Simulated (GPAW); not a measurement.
Entries from a set of simulations; values are calculated unless marked as measured.

```json
{"subject": "1T-SbSBr monolayer: simulated STM images", "lattice_ang": [[3.9871, -0.0, 0.0], [-1.9935, 3.4529, 0.0], [0.0, 0.0, 17.3124]], "atoms": [["Br", 0.6667, 0.3333, 0.4043], ["Sb", 1.0, 1.0, 0.516], ["S", 0.3333, 0.6667, 0.5957]], "method": "GPAW, PAW setups; slab in vacuum (and 1 further level or step)", "program": "GPAW 26.7.0", "settings_of_one_run": "mode pw, cutoff 400 eV, PBE, k mesh (9, 9), fermi-dirac smearing, smearing width 0.05 eV, nbands 160, dipole on, probe 4.8 Å, height 3 Å, vac 7 Å, STM (-1, 1) V", "cost": "2 runs, 6.6 min in all on 1 thread of Intel Xeon Platinum 8488C (Sapphire Rapids), shared host (the runs of this entry)", "notes": "The levels nearest the Fermi level on the mesh lie 1.36 eV apart, so the slab is gapped there: the smearing puts the Fermi level inside the gap, and from either face the ionisation energy is the work function plus 0.73 eV. Both are Kohn-Sham levels on the mesh, and semilocal gaps are too small, so the affinity tends to come out too large and the ionisation energy too small. The images are of Tersoff-Hamann type: an s-wave tip, no tip-sample forces, heights closer than in a microscope. The relaxation of atoms and cell ran in a fully periodic cell without the dipole layer, so the atoms of this polar layer felt a small spurious field. The layer’s cell and atoms come from the relaxation; spin-orbit coupling and temperature are left out.", "results": {"work_function_upper_and_lower_face_fermi_level_placed_in_the_gap_by_the_smearing": "5.413 and 5.521 eV", "ionisation_energy_from_the_upper_face_highest_filled_level_on_the_mesh": "6.14 eV", "electron_affinity_from_the_upper_face_lowest_empty_kohn_sham_level_on_the_mesh": "4.78 eV", "dipole_along_the_normal": "0.00800 e Å", "corrugation_at_minus_1_v": "0.592 Å", "corrugation_at_1_v": "2.28 Å as printed, 1.4 Å or less without short-wave noise"}}
```

[Logs are printed without paths, hosts, clocks, repeated set-up lines and the standing remarks that a program may print on its own settings, such as how far it seeks lower states.]

[Hosts, paths, dates, database ids (printed as entryN), source tags and the programs' standing remarks are cut or masked in the printed files.]
